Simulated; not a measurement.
# The MXene Hf3C2 with F ends: bands and core levels, part 2 of 2

Wanted: the XPS lines and the band structure of the MXene Hf3C2 with F ends. Spin–orbit coupling is left out of the bands throughout.

DFT, LDA, plane-wave PAW, default files, scalar-relativistic.

So far: Starting point; Relaxation; Layer-resolved bands, DOS and potential.

### 3. Layer-resolved bands, DOS and potential (continued)

Regions along c: top from 12.8 to 18.9 Å, middle from 9.5 to 12.8 Å. The top region's edge passes close to a layer, so the weights are only a guide.

States with weight above 0.08 nearest the zero at K of the zone, within the window kept, -8.0 to 2.2 eV (levels that the program groups as degenerate share a row):

| E (eV) | weight, total | weight, top | weight, middle |
| --- | --- | --- | --- |
| -7.86 | 1.00 | 0.50 | 0.00 |
| -7.86 | 1.00 | 0.50 | 0.00 |
| -5.71 | 1.00 | 0.17 | 0.66 |
| -4.37 | 2.00 | 0.20 | 1.60 |
| -4.09 | 1.00 | 0.21 | 0.57 |
| -3.59 | 2.00 | 0.47 | 1.05 |
| 0.97 | 2.00 | 0.64 | 0.73 |
| 1.48 | 1.00 | 0.31 | 0.38 |
| 2.08 | 2.00 | 0.82 | 0.36 |
| 2.09 | 1.00 | 0.43 | 0.14 |

States with weight above 0.08 nearest the zero at Γ of the zone, within the window kept, -8.0 to 2.2 eV (levels that the program groups as degenerate share a row):

| E (eV) | weight, total | weight, top | weight, middle |
| --- | --- | --- | --- |
| -7.83 | 1.00 | 0.42 | 0.15 |
| -5.86 | 1.00 | 0.32 | 0.36 |
| -3.80 | 2.00 | 0.33 | 1.34 |
| -3.26 | 1.00 | 0.27 | 0.45 |
| -2.55 | 2.00 | 0.53 | 0.94 |
| 0.16 | 2.00 | 0.48 | 1.03 |
| 0.49 | 1.00 | 0.19 | 0.62 |
| 0.97 | 1.00 | 0.42 | 0.15 |
| 1.20 | 1.00 | 0.44 | 0.12 |
| 1.56 | 2.00 | 0.81 | 0.39 |

States with weight above 0.08 nearest the zero at M of the zone, within the window kept, -8.0 to 2.2 eV (levels that the program groups as degenerate share a row):

| E (eV) | weight, total | weight, top | weight, middle |
| --- | --- | --- | --- |
| -7.95 | 1.00 | 0.48 | 0.04 |
| -7.84 | 1.00 | 0.48 | 0.05 |
| -6.10 | 1.00 | 0.19 | 0.63 |
| -4.27 | 1.00 | 0.22 | 0.56 |
| -3.93 | 1.00 | 0.23 | 0.54 |
| -3.78 | 1.00 | 0.13 | 0.73 |
| -3.44 | 1.00 | 0.25 | 0.50 |
| -2.73 | 1.00 | 0.20 | 0.59 |
| -2.48 | 1.00 | 0.18 | 0.64 |
| 0.90 | 1.00 | 0.29 | 0.43 |

The largest force component on a free atom is 0.009 eV/Å, so the atoms are at rest for these settings too. At the Fermi level the DOS is 1.73 states/eV a cell, and on the broadened curves Hf 5d holds 79 % of the total there.

### 4. Core levels by total-energy differences

System of this step: Hf3C2F2. The cell holds 28 atoms: 8 F, 12 Hf and 8 C. Cell: a = 6.476 Å, b = 6.476 Å, c = 22.300 Å, α = 90.0°, β = 90.0°, γ = 120.0°. It derives from Hf3C2. How the cell was made: MXene sheet; termination: F; lattice typed at the start. Regions: L1, 4 atoms (4 F); L2, 4 atoms (4 Hf); L3, 4 atoms (4 C); in, 8 atoms (4 Hf and 4 C); rest, 8 atoms (4 Hf and 4 F). Vacuum lies along c.

XPS shifts tell sites apart. Each chosen atom gets a core hole in a self-consistent pass of its own, in a cell repeated 2×2×1 to part the hole from its images.

File input.yaml:

```yaml
crystal:
  lattice:
    - [6.4759432388, 0.0, 0.0]
    - [-3.2379716194, 5.6083313583, 0.0]
    - [0.0, 0.0, 22.3]
  atoms:
    - { symbol: F, position: [0.3333333333, 0.1666666667, 0.6691700413] }
    - { symbol: F, position: [0.3333333333, 0.6666666667, 0.6691700413] }
    - { symbol: F, position: [0.8333333333, 0.1666666667, 0.6691700413] }
    - { symbol: F, position: [0.8333333333, 0.6666666667, 0.6691700413] }
    - { symbol: Hf, position: [0.1666666667, 0.3333333333, 0.6111576415] }
    - { symbol: Hf, position: [0.1666666667, 0.8333333333, 0.6111576415] }
    - { symbol: Hf, position: [0.6666666667, 0.3333333333, 0.6111576415] }
    - { symbol: Hf, position: [0.6666666667, 0.8333333333, 0.6111576415] }
[... 16 atom lines left out ...]
    - { symbol: F, position: [0.3333333333, 0.1666666667, 0.3308299587] }
    - { symbol: F, position: [0.3333333333, 0.6666666667, 0.3308299587] }
    - { symbol: F, position: [0.8333333333, 0.1666666667, 0.3308299587] }
    - { symbol: F, position: [0.8333333333, 0.6666666667, 0.3308299587] }
kpoints:
  mp_grid: { grid: [6, 6, 1] }
scf:
  occupations: { method: fermi_dirac, width: 0.05 }
  n_extra_bands: 8
hamiltonian:
  xc: lda
  pseudopotentials: { kind: paw }
output:
  forces: true
  write_potential: true
  volumetric_format: []
  core_levels:
    shells: { F: "1s", C: "1s", Hf: "4f" }
    counted_from: fermi_level
    add_spin: false
```

Started as:

```
$ dft run input.yaml --threads 8 --pin off --max-ram 12288MiB --backend cpu --events-out ev --progress --plain --runs-dir out
```

It took 4.1 min on 8 threads of Arm Neoverse N1, shared host; peak memory 5.4 GiB.

This step gave:

| Property | Result |
| --- | --- |
| free energy | -194047.5363 eV |
| energy at zero smearing | -194047.5070 eV |
| smearing term TS | 0.05860 eV |
| symmetry operations | 48 |

Each level is the free energy with the hole less that without it. The electron goes to the Fermi level, so the difference is a binding energy from E_F. The hole's nearest image is 6.5 Å away, and the holes carry no spin, so absolute levels are rough.

| atom | region | shell | level (eV) | shift (eV) | potential at nucleus, shift (V) | j lines (eV) | doubts |
| --- | --- | --- | --- | --- | --- | --- | --- |
| F1 | layer 1 | 1s | 680.82 | - | +0.00 | - | - |
| Hf5 | layer 2 | 4f | 16.42 | +1.00 | +1.11 | 17.38 / 15.71 | dataset error 0.04 eV |
| C9 | layer 3 | 1s | 279.04 | - | +0.00 | - | - |
| Hf13 | inner group | 4f | 15.43 | +0.00 | +0.00 | 16.38 / 14.71 | dataset error 0.04 eV |

Levels of p, d and f shells are means over their two j lines, weighted by degeneracy; the splitting comes from the atom's own solve. Shifts count from the last listed atom of each element. A higher potential at the nucleus binds core electrons more tightly, so that column is a rough initial-state shift.

The Hf 4f lines of the listed atoms alone (other atoms of the cell aren't counted), as Gaussians 0.8 eV wide, no depth weighting. Intensity against Hf 4f level; read off at these points:

Hf 4f level (eV), intensity (%) and a bar:
```
   13.250          0 
   13.500          0 
   13.750          2 
   14.000         10 ###
   14.250         34 ##########
   14.500         72 #####################
   14.750         88 ##########################
   15.000         71 #####################
   15.250         60 ##################
   15.500         80 ########################
   15.750         99 ##############################
   15.820        100 ##############################
   16.000         96 #############################
   16.250         86 ##########################
   16.500         70 #####################
   16.750         49 ###############
   17.000         48 ##############
   17.250         64 ###################
   17.360         66 ####################
   17.500         61 ##################
   17.750         36 ###########
   18.000         12 ####
   18.250          2 #
   18.500          0 
   18.750          0
```

### 5. Results

| Item | Value |
| --- | --- |
| work function | 3.46 eV |
| Hf core shifts among the listed atoms, from the last listed one | +0.00 to +1.00 eV |

In words: The Fermi level of the MXene Hf3C2 with F ends lies 3.46 eV below the vacuum. Core shifts: Hf +0.00 to +1.00 eV. Among the sites run, the most bound Hf 4f level is that of Hf5 (layer 2), bonded to 3 F and 3 C; the least bound, 1.00 eV shallower, that of Hf13 (inner group), bonded to 6 C. That is the order that electronegative neighbours give as a rule, though screening of the hole enters too. At 21.2 eV the valence spectrum has its highest listed peaks within 10.4 eV at 3.8 eV (C 2p), 5.7 eV (mixed, C 2p leading) and 8.1 eV (F 2p). At 1486.7 eV the valence spectrum has its highest listed peak within 13 eV at 12.7 eV (Hf 4f). The shell named is the one with most of the intensity, cross sections included, not always the one with most states there. In the main run, from 1486.7 eV towards hard X-rays the F 2s share grows by 9 points, as its cross section falls more slowly with photon energy than those of the shells it gains on. Semilocal functionals put filled localised shells such as Hf 4f too near the top of the filled states. Small or evenly spaced maxima in the DOS and spectra can be ripples of the k-mesh. Spin–orbit coupling is left out, which matters for the heavy atoms here.

[Logs are printed without paths, hosts, clocks, repeated set-up lines and the standing remarks that a program may print on its own settings, such as how far it seeks lower states.]

[Hosts, paths, dates, database ids (printed as entryN), source tags and the programs' standing remarks are cut or masked in the printed files.]

[Maps of the electrostatic potential energy from the program leave out the sawtooth potential of an applied field or a dipole correction, so their vacuum need not be flat; work functions include it.]
